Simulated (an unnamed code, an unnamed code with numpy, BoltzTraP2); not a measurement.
## RbLiH2 (invented, alpha-NaFeO2 type): Seebeck coefficient, 300 K against p-type doping, fitted and tested on a withheld row

System: RbLiH2 (invented, alpha-NaFeO2 type), 1 Li, 1 Rb and 2 H in the cell, space group R-3m. Cell as run: a = 6.367, b = 6.367, c = 6.367 Å, angles 31.9, 31.9, 31.9°, 4 atoms. From the study “RbLiH2 (invented, alpha-NaFeO2 type): band edges, effective masses and transport”.

Method: DFT PBEsol, scalar-relativistic, plane waves, PAW (unnamed code). Settings shared by all rows: cutoff 420 eV. A second conduction valley lies only 0.016 eV higher, about kT at 300 K or less and within the error of the functional, so it shares the electrons and the place of the minimum is not settled. Semilocal functionals usually give gaps that are too small, and light masses that are too light along with them. Spin–orbit coupling is left out, which can shift and split bands of the heavier elements. The structure was built on a prototype and is not known to exist; its stability against other structures was not tested.

Boltzmann transport in rigid bands with a constant relaxation time, without phonon drag. Mean of the diagonal.

Results; the value marked ? is withheld:

| p-type doping (cm⁻³) | Seebeck coefficient, 300 K (μV/K) |
| --- | --- |
| 1.000e17 | 841.8 |
| 1.000e18 | ? |
| 3.000e18 | 548.8 |
| 1.000e19 | 445.3 |
| 3.000e19 | 351.4 |
| 1.000e20 | 250.4 |
| 3.000e20 | 163.7 |
| 1.000e21 | 86.7 |

Fit the rows given and predict the Seebeck coefficient, 300 K at p-type doping = 1.000e18 cm⁻³.

**Law.** For a non-degenerate semiconductor the Seebeck coefficient moves by (k/e) ln 10 = 198 μV/K for each decade of carriers, a straight line in log10 n. Only rows with |S| over 200 μV/K (a picked bound, near the onset of degeneracy) and past any maximum of |S| are used. In symbols, S = c0 + c1 log10 n, with Seebeck coefficient, 300 K in μV/K.

**Fit.** Least squares on 5 rows: the means are 18.7908 for log10 n and 487.54 for the value; the sums about the means are Sxx = 5.28223 and Sxy = -1042.64. So c1 = Sxy/Sxx = -197.386 and c0 = 487.54 − c1 × 18.7908 = 4196.58.

| p-type doping (cm⁻³) | log10 n | computed | fit | computed − fit |
| --- | --- | --- | --- | --- |
| 1.000e17 | 17 | 841.8 | 841.02 | 0.78 |
| 3.000e18 | 18.477 | 548.8 | 549.48 | -0.68 |
| 1.000e19 | 19 | 445.3 | 446.25 | -0.95 |
| 3.000e19 | 19.477 | 351.4 | 352.09 | -0.69 |
| 1.000e20 | 20 | 250.4 | 248.86 | 1.54 |

The slope is -197 μV/K a decade, 99 % of the non-degenerate 198.

**Prediction.** At p-type doping = 1.000e18 cm⁻³, log10 n = 18, so the law predicts 643.63 μV/K. The computed value is 643.4 μV/K, 0.23 below the prediction (under 0.1 % of it). The row lies between fitted rows, so this is an interpolation. The miss is smaller than the rms residual of the fit, 0.98.

Wall times in the study that this comes from, which may hold more runs than are used here (unnamed code, PBEsol, RbLiH2, 4 atoms, cutoff 420 eV), all on 2 threads of AMD EPYC 9R45 (Zen 5), shared host:

| run | k-mesh | dense mesh | runs | wall time |
| --- | --- | --- | --- | --- |
| SCF | 6×6×6 | – | 1 | 0.36 s |
| cell relaxation | 6×6×6 | – | 1 | 1.6 s |
| cell relaxation | 9×9×9 | – | 2 | 1.5 to 3.5 s each |
| SCF, dense-mesh levels and bands, from a saved state | 9×9×9 | 18×18×18 | 1 | 3.4 s |
| SCF and states at listed k-points, from a saved state | 9×9×9 | – | 3 | 0.82 to 1.9 s each |

[Hosts, paths, dates, database ids (printed as entryN), source tags and the programs' standing remarks are cut or masked in the printed files.]
